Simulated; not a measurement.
**Spin valve Cu(100) / 2 Ni(100) / 7 Cu(100) / 2 Ni(100) / Cu(100) and its spacer series**

Aim: conductance with parallel and antiparallel films against the spacer's thickness, first Cu(100) / 2 Ni(100) / 7 Cu(100) / 2 Ni(100) / Cu(100).

Calculated with an electronic-structure code; plane-wave DFT, PBE, PAW files, collinear spin; ballistic transport by layer matching (Landauer), zero bias; PAW set soft_1.

### 1. The structure

The cell holds 22 atoms: 18 Cu and 4 Ni. Cell: a = 2.556 Å, b = 2.556 Å, c = 39.232 Å, α = 90.0°, β = 90.0°, γ = 90.0°. It derives from Cu and Ni. Regions: lead, 11 atoms (11 Cu); films, 11 atoms (4 Ni and 7 Cu). The structure is stacked along c, and the current runs across the ab planes.

### 2. Parallel, 7-layer spacer

Two magnetic films with parallel starting moments sit in the lead. A narrow smearing and a dense mesh are used since the coupling energy is a small difference of large numbers. Energies from -0.27 to 0.27 eV in steps of 0.036 eV cover the slope of the Fermi function at 300 K, so the program can form a conductance.

The input, input.yaml:

```yaml
crystal:
  lattice:
    - [2.5561627297, 0.0, 0.0]
    - [0.0, 2.5561627297, 0.0]
    - [0.0, 0.0, 39.2324172907]
  atoms:
    - { symbol: Cu, position: [0.0, 0.0, 0.0230355421] }
    - { symbol: Cu, position: [0.5, 0.5, 0.0691066263] }
    - { symbol: Cu, position: [0.0, 0.0, 0.1151777105] }
    - { symbol: Cu, position: [0.5, 0.5, 0.1612487947] }
    - { symbol: Cu, position: [0.0, 0.0, 0.2073198789] }
    - { symbol: Ni, position: [0.5, 0.5, 0.2516954815], spin: 1.0 }
    - { symbol: Ni, position: [0.0, 0.0, 0.2943756027], spin: 1.0 }
    - { symbol: Cu, position: [0.5, 0.5, 0.3387512053] }
    - { symbol: Cu, position: [0.0, 0.0, 0.3848222895] }
    - { symbol: Cu, position: [0.5, 0.5, 0.4308933737] }
    - { symbol: Cu, position: [0.0, 0.0, 0.4769644579] }
    - { symbol: Cu, position: [0.5, 0.5, 0.5230355421] }
    - { symbol: Cu, position: [0.0, 0.0, 0.5691066263] }
    - { symbol: Cu, position: [0.5, 0.5, 0.6151777105] }
    - { symbol: Ni, position: [0.0, 0.0, 0.6595533131], spin: 1.0 }
    - { symbol: Ni, position: [0.5, 0.5, 0.7022334343], spin: 1.0 }
    - { symbol: Cu, position: [0.0, 0.0, 0.746609037] }
    - { symbol: Cu, position: [0.5, 0.5, 0.7926801211] }
    - { symbol: Cu, position: [0.0, 0.0, 0.8387512053] }
    - { symbol: Cu, position: [0.5, 0.5, 0.8848222895] }
    - { symbol: Cu, position: [0.0, 0.0, 0.9308933737] }
    - { symbol: Cu, position: [0.5, 0.5, 0.9769644579] }
magnetization:
  spin_polarized: true
kpoints:
  mp_grid: { grid: [16, 16, 1] }
hamiltonian:
  xc: pbe
  pseudopotentials: { kind: paw, paw: { folder: soft_1 } }
scf:
  occupations: { method: fermi_dirac, width: 0.05 }
output:
  transmission:
    leads: [[0, 1]]
    kmesh: [24, 24]
    e_range: [-0.27, 0.27]
    de: 0.036
  write_potential: true
  write_density: true
  volumetric_format: npy
```

Started as:

```bash
$ dft run input.yaml --threads 8 --pin off --max-ram 15360MiB --backend cpu --events-out ev --progress --plain --runs-dir out
```

Numbers of over 12 decimals in the logs are rounded to 6 here.

Log:

```text
Engine: dft, aarch64-unknown-linux-gnu
Pseudopotentials: kind: paw
Pseudopotential: Cu, paw, valence charge 19, recommended cutoff 420 eV (normal), soft_1/Cu.paw
Pseudopotential: Ni, paw, valence charge 18, recommended cutoff 420 eV (normal), soft_1/Ni.paw
Functional definition: PBE
  parameter kappa = 0.804
  parameter beta = 0.066725
  exchange = pbe_x(kappa = kappa, mu = beta*pi^2/3)
  correlation = pbe_c(beta = beta)
Crystal: 22 atoms, lattice volume = 256.343 Å³
Basis set: ecut = 420 eV, 5047 PW (Γ)
Bands: 251, of which v1, the nominal top of the filled ones, is band 207 counted from 1 (206 counted from 0)
Symmetry: 16 space group operations
Space group: P4/mmm (ITA 123), of the structure as read, at distance tolerance 6.4e-5 Å
Magnetic group: BNS 123.339 (UNI 999), of the structure as read, at distance tolerance 6.4e-5 Å
k-points: 45 of 256
Non-local potential: Cu, projectors of the file, l = 0: 3, l = 1: 2, l = 2: 3, l = 3: 1
Non-local potential: Ni, projectors of the file, l = 0: 3, l = 1: 2, l = 2: 3, l = 3: 1
PAW form: soft (Blöchl's): semilocal exchange-correlation on the pseudo side does not see the compensation charge
PAW one-centre angular grid: Cu, 590 points (default); XC on 64 Gauss nodes
PAW one-centre angular grid: Ni, 590 points (default); XC on 64 Gauss nodes
Initial density: superposition of atomic densities (chi_scale 0.1, normalization cell)
Starting moments: Σ|m| = 4 μB on 4 of 22 sites
Initial wavefunctions: pseudopotential atomic-orbital guess
Functional: x = pbe(κ = 0.804, μ = 0.219515), c = pbe(β = 0.066725)
SCF iter   1: F=—  HF=-142625.228194 eV  |F-HF|=—  |Δ(HF+E_count)|=         —  Δρ=1.71e-1 (↑1.52e-1 ↓1.71e-1)  dr2=3.69e2  dr2_m=6.63e0  M=0.306 μB ∫|m|=0.499 μB  β_m=0.30  ethr=3.10e-3  ⟨swp⟩=4.4  Hψ=68182  notcnv=0  defer=488
Mixer restart at iter 1: flushing history
preconditioner: auto → Kerker (q_TF=auto, 2.955 Å⁻¹)  [metal: Δε(μ)=0.003 eV  Ē_g=9.126 eV  σ=0.050 eV  W_gap=0.02  n_scr=120 (ndim 8)  ℏωp=35.8 eV  f_vac=0.000  D(μ)=12.84/eV (n_scr^D=120)]
spin=Collinear: Kerker preconditioning applied to the charge; magnetization (m = ρ↑ − ρ↓) channel mixes plain (no charge-response kernel on spin).
SCF iter   2: F=—  HF=-142616.292948 eV  |F-HF|=—  |Δ(HF+E_count)|=    8.94e0  Δρ=4.01e-2 (↑4.01e-2 ↓3.63e-2)  dr2=6.56e1  dr2_m=2.15e0  M=0.729 μB ∫|m|=0.907 μB  β_m=0.33  ethr=3.10e-3  ⟨swp⟩=2.1  Hψ=45840  notcnv=0  defer=2788
SCF iter   3: F=—  HF=-142613.793784 eV  |F-HF|=—  |Δ(HF+E_count)|=    2.50e0  Δρ=5.66e-2 (↑3.53e-2 ↓5.66e-2)  dr2=1.01e2  dr2_m=1.67e0  M=0.265 μB ∫|m|=0.393 μB  β_m=0.37  ethr=3.10e-3  ⟨swp⟩=2.1  Hψ=33573  notcnv=0  defer=2895
SCF iter   4: F=—  HF=-142612.264693 eV  |F-HF|=—  |Δ(HF+E_count)|=    1.53e0  Δρ=1.57e-2 (↑1.26e-2 ↓1.57e-2)  dr2=4.48e1  dr2_m=1.13e-1  M=0.107 μB ∫|m|=0.193 μB  β_m=0.36  ethr=3.10e-3  ⟨swp⟩=2.0  Hψ=27596  notcnv=0  defer=2916
SCF iter   5: F=—  HF=-142612.196765 eV  |F-HF|=—  |Δ(HF+E_count)|=   6.79e-2  Δρ=1.54e-2 (↑9.80e-3 ↓1.54e-2)  dr2=1.70e1  dr2_m=5.83e-2  M=0.116 μB ∫|m|=0.194 μB  β_m=0.34  ethr=3.10e-3  ⟨swp⟩=2.0  Hψ=26582  notcnv=0  defer=2944
SCF iter   6: F=—  HF=-142612.107307 eV  |F-HF|=—  |Δ(HF+E_count)|=   8.95e-2  Δρ=1.11e-2 (↑5.95e-3 ↓1.11e-2)  dr2=2.83e0  dr2_m=4.60e-2  M=0.666 μB ∫|m|=0.777 μB  β_m=0.35  ethr=3.10e-3  ⟨swp⟩=2.0  Hψ=23694  notcnv=0  defer=2944
SCF iter   7: F=—  HF=-142612.085050 eV  |F-HF|=—  |Δ(HF+E_count)|=         —  Δρ=1.61e-2 (↑5.40e-3 ↓1.61e-2)  dr2=2.78e-1  dr2_m=2.59e-1  M=1.116 μB ∫|m|=1.276 μB  β_m=0.35  ethr=6.84e-4  ⟨swp⟩=2.0  Hψ=26613  notcnv=0  defer=2922
Mixer restart at iter 7: flushing history
SCF iter   8: F=—  HF=-142612.098979 eV  |F-HF|=—  |Δ(HF+E_count)|=   1.39e-2  Δρ=1.16e-2 (↑6.25e-3 ↓1.16e-2)  dr2=1.06e-1  dr2_m=1.77e-1  M=1.200 μB ∫|m|=1.391 μB  β_m=0.67  ethr=6.71e-5  ⟨swp⟩=2.0  Hψ=25640  notcnv=0  defer=2922
[...]
SCF iter  18: F=-142612.090360 eV  HF=-142612.090397 eV  |F-HF|=3.71e-5  |Δ(HF+E_count)|=   1.55e-5  Δρ=7.92e-5 (↑3.92e-5 ↓7.92e-5)  dr2=4.66e-5  dr2_m=3.50e-6  M=1.594 μB ∫|m|=1.933 μB  β_m=0.40  ethr=1.12e-7  ⟨swp⟩=1.0  Hψ=22595  notcnv=0  defer=2912
SCF iter  19: F=-142612.090370 eV  HF=-142612.090400 eV  |F-HF|=2.99e-5  |Δ(HF+E_count)|=   2.94e-6  Δρ=3.96e-5 (↑3.21e-5 ↓3.96e-5)  dr2=3.31e-5  dr2_m=1.71e-6  M=1.593 μB ∫|m|=1.931 μB  β_m=0.59  ethr=1.13e-8  ⟨swp⟩=1.0  Hψ=22590  notcnv=0  defer=2912
SCF iter  20: F=-142612.090391 eV  HF=-142612.090401 eV  |F-HF|=9.58e-6  |Δ(HF+E_count)|=   6.11e-7  Δρ=7.06e-5 (↑3.61e-5 ↓7.06e-5)  dr2=1.17e-5  dr2_m=5.09e-6  M=1.593 μB ∫|m|=1.932 μB  β_m=0.59  ethr=7.98e-9  ⟨swp⟩=1.3  Hψ=23085  notcnv=0  defer=2912
SCF iter  21: F=-142612.090394 eV  HF=-142612.090402 eV  |F-HF|=8.06e-6  |Δ(HF+E_count)|=   1.47e-6  Δρ=3.70e-5 (↑3.30e-5 ↓3.70e-5)  dr2=7.08e-6  dr2_m=5.83e-7  M=1.592 μB ∫|m|=1.931 μB  β_m=0.46  ethr=2.83e-9  ⟨swp⟩=2.0  Hψ=39645  notcnv=0  defer=2912
SCF iter  22: F=-142612.090400 eV  HF=-142612.090402 eV  |F-HF|=1.43e-6  |Δ(HF+E_count)|=   8.26e-7  Δρ=2.29e-5 (↑1.27e-5 ↓2.29e-5)  dr2=1.79e-6  dr2_m=3.73e-7  M=1.591 μB ∫|m|=1.930 μB  β_m=0.40  ethr=1.71e-9  ⟨swp⟩=2.0  Hψ=30125  notcnv=0  defer=2912
SCF iter  23: F=-142612.090402 eV  HF=-142612.090402 eV  |F-HF|=2.33e-10  |Δ(HF+E_count)|=   4.20e-8  Δρ=8.67e-6 (↑4.87e-6 ↓8.67e-6)  dr2=2.22e-7  dr2_m=6.36e-8  M=1.591 μB ∫|m|=1.930 μB  β_m=0.70  ethr=4.31e-10  ⟨swp⟩=1.4  Hψ=22984  notcnv=0  defer=2912
SCF iter  24: F=-142612.090401 eV  HF=-142612.090402 eV  |F-HF|=2.42e-7  |Δ(HF+E_count)|=   1.39e-7  Δρ=7.13e-6 (↑5.40e-6 ↓7.13e-6)  dr2=2.50e-7  dr2_m=3.81e-8  M=1.591 μB ∫|m|=1.929 μB  β_m=0.60  ethr=5.36e-11  ⟨swp⟩=2.0  Hψ=32175  notcnv=0  defer=2912
SCF iter  25: F=-142612.090402 eV  HF=-142612.090402 eV  |F-HF|=1.02e-7  |Δ(HF+E_count)|=   7.86e-9  Δρ=5.09e-6 (↑3.18e-6 ↓5.09e-6)  dr2=1.19e-7  dr2_m=1.81e-8  M=1.591 μB ∫|m|=1.929 μB  β_m=0.53  ethr=5.36e-11  ⟨swp⟩=2.0  Hψ=31416  notcnv=0  defer=2912
SCF iter  26: F=-142612.090402 eV  HF=-142612.090402 eV  |F-HF|=1.95e-8  |Δ(HF+E_count)|=  4.66e-10  Δρ=2.85e-6 (↑1.52e-6 ↓2.85e-6)  dr2=2.70e-8  dr2_m=2.69e-9  M=1.591 μB ∫|m|=1.929 μB  β_m=0.63  ethr=2.89e-11  ⟨swp⟩=2.0  Hψ=30920  notcnv=0  defer=2912
SCF iter  27: F=-142612.090402 eV  HF=-142612.090402 eV  |F-HF|=5.70e-9  |Δ(HF+E_count)|=   1.19e-9  Δρ=9.48e-7 (↑8.32e-7 ↓9.48e-7)  dr2=5.41e-9  dr2_m=3.30e-10  M=1.591 μB ∫|m|=1.929 μB  ethr=6.53e-12  ⟨swp⟩=7.7  Hψ=96607  notcnv=0
SCF 1 converged in 27 iterations: F = -142612.090402 eV  dr2 = 5.41e-9
  greatest PAW one-centre occupation: 1.001 electrons in one spin orbital (limit 2), on the Ni atom at site 15 (counted from 0), in its partial waves of l = 1
at 1 of the mixer's solves, the last at iteration 12, it left a direction of its history that read negative out of its fit and stepped the other way along it
transmission: 1059 of 10556 steps passed
transmission: 2115 of 10556 steps passed
[...]
transmission: 10556 of 10556 steps passed
SCF converged after 27 iterations
Magnetization: 1.5909 μB (207.7955 up, 206.2045 down)
Absolute magnetization: 1.9364 μB (∫|ρ↑−ρ↓|, with the PAW one-centre terms)
Spin contamination: 0.1191 ħ² per cell (⟨S²⟩ above its minimum at these occupations)
Per-site moments (μB) at R_I (Å): [(0.00128558, 1.054417), (0.00104147, 1.054417), (0.00109759, 1.054417), (-0.00223697, 1.054417), (0.00163245, 1.035197), (0.426729, 1.016354), (0.424619, 1.016354), (0.000515564, 1.035197), (-0.00332001, 1.054417), (-0.000157335, 1.054417), (-0.000506284, 1.054417), (-0.000157335, 1.054417), (-0.00332001, 1.054417), (0.000515564, 1.035197), (0.424619, 1.016354), (0.426729, 1.016354), (0.00163245, 1.035197), (-0.00223697, 1.054417), (0.00109759, 1.054417), (0.00104147, 1.054417), (0.00128558, 1.054417), (0.00130056, 1.054417)]
Free energy (F): -142612.090402 eV
Harris-Foulkes:  -142612.090402 eV  (|F-HF|=5.70e-9)
Internal energy: -142611.969242 eV  (E = F + TS)
E sigma→0 (E₀):  -142612.029822 eV
Entropy (-TS):   -0.121160 eV (-5.507 meV/atom)
Fermi energy:    16.556073 eV
--- Per-component energies (eV) ---
  E_band       = -7768.751313
  E_kinetic    = 6070.191528
  E_local      = -92099.931812  (includes V_loc(G=0)·N_el)
  E_nonlocal   = 15544.162681
  E_hartree    = 40319.203548
  E_xc         = -1693.522009
  E_vxc        = -2186.318889  (∫ρ·V_xc dr)
  E_paw        = -39293.690166  (= ΣΔE_a)
  E_vpaw       = -15735.290211  (= ΣTr[D̂ρ^β])
  E_aug_tail   = 0.021577  (compensation charges beyond the density's cutoff)
  E_ewald      = -71458.404590
  E_smearing   = -0.121160  (= −TS)
  E_closure    = 0.000000  (closes the sum)
  Σ components = -142612.090402   (vs F -142612.090402, Δ=0.00e0)
--- Band table (eV; the first three rows and the last of 90) ---
  k-point 0 ↑: bands = [... 203 lower, 15.2999, 15.3018, 15.6312, 15.6526, 15.6686, 15.6686, 16.0515, 16.0515, ... 40 higher]
  k-point 1 ↑: bands = [... 203 lower, 15.4630, 15.4854, 15.6345, 15.6347, 15.7282, 15.7302, 15.9576, 15.9845, ... 40 higher]
  k-point 2 ↑: bands = [... 203 lower, 15.5153, 15.5190, 15.5548, 15.5549, 15.6489, 15.7050, 16.0774, 16.0774, ... 40 higher]
  k-point 44 ↓: bands = [... 203 lower, 18.4339, 19.1342, 19.1342, 19.1357, 19.1357, 20.0896, 20.0896, 20.0998, ... 40 higher]
--- Transmission ---
  basis      : 61 plane waves across, 58 finite elements along
  points     : 91, standing for a mesh of 24 x 24
  filling    : by the input's occupations and mesh, since the crystals that have channels conduct as metals do. If one of these is a semiconductor, that mesh has misplaced its level
  energies   : 16 from -0.270000 to 0.270000 eV about the Fermi level, 0.036000 eV apart; the leads are filled to 0.000000 eV, and channels, transmission and decay are at 0.018000 eV
  crystal 0  : Cu1, at the sites [0, 1], period 1.8075 Å, over 19.88 Å; its Hamiltonian steps by up to 0.8 meV
    offset         : up to 0.0000 Å between an atom of the period and one for which it stands
    filled         : 4.2 meV under the level at which it is neutral
    channels       : 9.114583e-1 up, 9.114583e-1 down
    conductance    : 1.0829e15 S/m² at 300 K; may be off by some 0.0 % by where its bands' edges are placed, 4.5 % from the k-mesh, 0.0 % from the distance to neutral
    slowest decay  : 0.0796 /Å at (0.4583, 0.3750)
  junction   : crystal 0 to crystal 0, -0.70 to 36.73 Å
    transmission   : 7.577284e-1 up, 5.264601e-1 down
    conductance    : 7.3949e14 S/m² at 300 K (7.5962e14 on every other point, 7.4134e14 on every other energy)
    error estimate : 0.3 % from the energy spacing and 0.0 % from band edges of the leads and from resonances (wavevectors taken as independent; lower de), 4.6 % from the k-mesh, 0.2 % from the steps of its leads' Hamiltonians or their offsets (lay more layers), 0.3 % from the distance to neutral
    resistance     : 3.1194e-4 Ω µm² beyond half of each lead's own
```

Wall time 8.2 min (8 threads of Arm Neoverse N1, shared host); peak memory 5.4 GiB; 60 min of CPU time.

This step gave:

```yaml
free_energy: -142612.0904 eV
energy_at_zero_smearing: -142612.0298 eV
fermi_energy: 16.56 eV
magnetization: 1.591 μB
absolute_magnetization: 1.936 μB
cell_area: 6.534 Å²
step_of_the_lead_s_potential: 0.8 meV
ballistic_conductance_of_the_lead: 1.08e15 S/m²
estimated_errors_of_the_lead_s_conductance: 0, 4.5, 0 % (band edges, k-mesh, distance from neutral)
lead_conductance_per_cell: 0.9132 G₀
conductance_of_the_junction: 7.39e14 S/m²
junction_conductance_per_cell: 0.6236 G₀
estimated_errors_of_the_junction_s_conductance: 0.3, 0, 4.6, 0.2, 0.3 % (energy step, band edges, k-mesh, leads' steps, distance from neutral)
area_resistance_that_the_stack_adds_contact_term_taken_off_spin_by_spin: 0.3119 fΩ m²
```

Per spin. The transmission, zone mean by energy, zero at the Fermi level:

```tsv
energy (eV)	T up	T down
-0.270	0.689	0.444
-0.234	0.685	0.467
-0.198	0.688	0.437
-0.162	0.704	0.486
-0.126	0.720	0.516
-0.090	0.742	0.471
-0.054	0.743	0.465
-0.018	0.751	0.445
0.018	0.758	0.526
0.054	0.765	0.527
0.090	0.779	0.574
0.126	0.789	0.631
0.162	0.786	0.649
0.198	0.787	0.647
0.234	0.777	0.668
0.270	0.786	0.681
```

Per spin. Open channels, zone mean, lead up = lead down against energy, zero at the Fermi level:

```tsv
energy (eV)	open channels, zone mean, lead up = lead down
-0.270	0.877
-0.234	0.863
-0.198	0.863
-0.162	0.891
-0.126	0.898
-0.090	0.898
-0.054	0.911
-0.018	0.911
0.018	0.911
0.054	0.925
0.090	0.939
0.126	0.939
0.162	0.939
0.198	0.939
0.234	0.939
0.270	0.939
```

Transmission over k1 and k2. At -0.0180 eV from the Fermi level (the log's summary may quote the solved energy on the other side of it), spin up.

Ten even steps from '0' (0.00) to '9' (1.00):
```
000000000099899000000000
001797563599999536579710
007999999999999999999970
009999999999999999999990
007999999999999999999970
005999999999999999999950
006999999999999999999960
003999999999999999999930
005999999999999999999950
099999999999999999999999
099999999999999999999999
089999999999999999999998
099999999999999999999999
099999999999999999999999
005999999999999999999950
003999999999999999999930
006999999999999999999960
005999999999999999999950
007999999999999999999970
009999999999999999999990
007999999999999999999970
001797563599999536579710
000000000099899000000000
000000000000000000000000
```
Columns: k1 (b1) from -0.5 to 0.458; rows upwards: k2 (b2) from -0.5 to 0.458.

Open channels over k1 and k2. At -0.0180 eV from the Fermi level (the log's summary may quote the solved energy on the other side of it), spin up.

Values, 12 rows by 16 columns, each cell a mean:
```
0.00 0.33 0.67 1.00 1.00 1.00 1.00 1.00 1.00 1.00 1.00 1.00 1.00 1.00 0.50 0.17
0.17 0.83 1.00 1.00 1.00 1.00 1.00 1.00 1.00 1.00 1.00 1.00 1.00 1.00 1.00 0.67
0.33 1.00 1.00 1.00 1.00 1.00 1.00 1.00 1.00 1.00 1.00 1.00 1.00 1.00 1.00 1.00
1.00 1.00 1.00 1.00 1.00 1.00 1.00 1.00 1.00 1.00 1.00 1.00 1.00 1.00 1.00 1.00
1.00 1.00 1.00 1.00 1.00 1.00 1.00 1.00 1.00 1.00 1.00 1.00 1.00 1.00 1.00 1.00
0.33 1.00 1.00 1.00 1.00 1.00 1.00 1.00 1.00 1.00 1.00 1.00 1.00 1.00 1.00 1.00
0.33 1.00 1.00 1.00 1.00 1.00 1.00 1.00 1.00 1.00 1.00 1.00 1.00 1.00 1.00 1.00
1.67 1.00 1.00 1.00 1.00 1.00 1.00 1.00 1.00 1.00 1.00 1.00 1.00 1.00 1.00 1.00
0.33 1.00 1.00 1.00 1.00 1.00 1.00 1.00 1.00 1.00 1.00 1.00 1.00 1.00 1.00 1.00
0.33 1.00 1.00 1.00 1.00 1.00 1.00 1.00 1.00 1.00 1.00 1.00 1.00 1.00 1.00 1.00
0.00 0.67 1.00 1.00 1.00 1.00 1.00 1.00 1.00 1.00 1.00 1.00 1.00 1.00 1.00 0.33
0.00 0.00 0.17 0.50 0.50 1.17 1.17 0.50 0.50 0.50 1.50 0.83 0.50 0.50 0.00 0.00
```
Columns: k1 (b1) from -0.5 to 0.458; rows upwards: k2 (b2) from -0.5 to 0.458.

The lead's potential steps by 0.8 meV from period to period, small in itself. The program estimates the junction's conductance to 4.6 % from the k-mesh, 0.3 % from the leads' distance from neutral and 0.2 % from their steps.

By hand: 1/G − 1/G_lead = 1/0.7395 − 1/1.083 = 0.429 fΩ m² with G in 10¹⁵ S/m²; the program, which takes the two spins apart, gives 0.312.

(Continued in part 2 of 3.)

[Logs are printed without paths, hosts, clocks, repeated set-up lines and the standing remarks that a program may print on its own settings, such as how far it seeks lower states.]

[Hosts, paths, dates, database ids (printed as entryN), source tags and the programs' standing remarks are cut or masked in the printed files.]
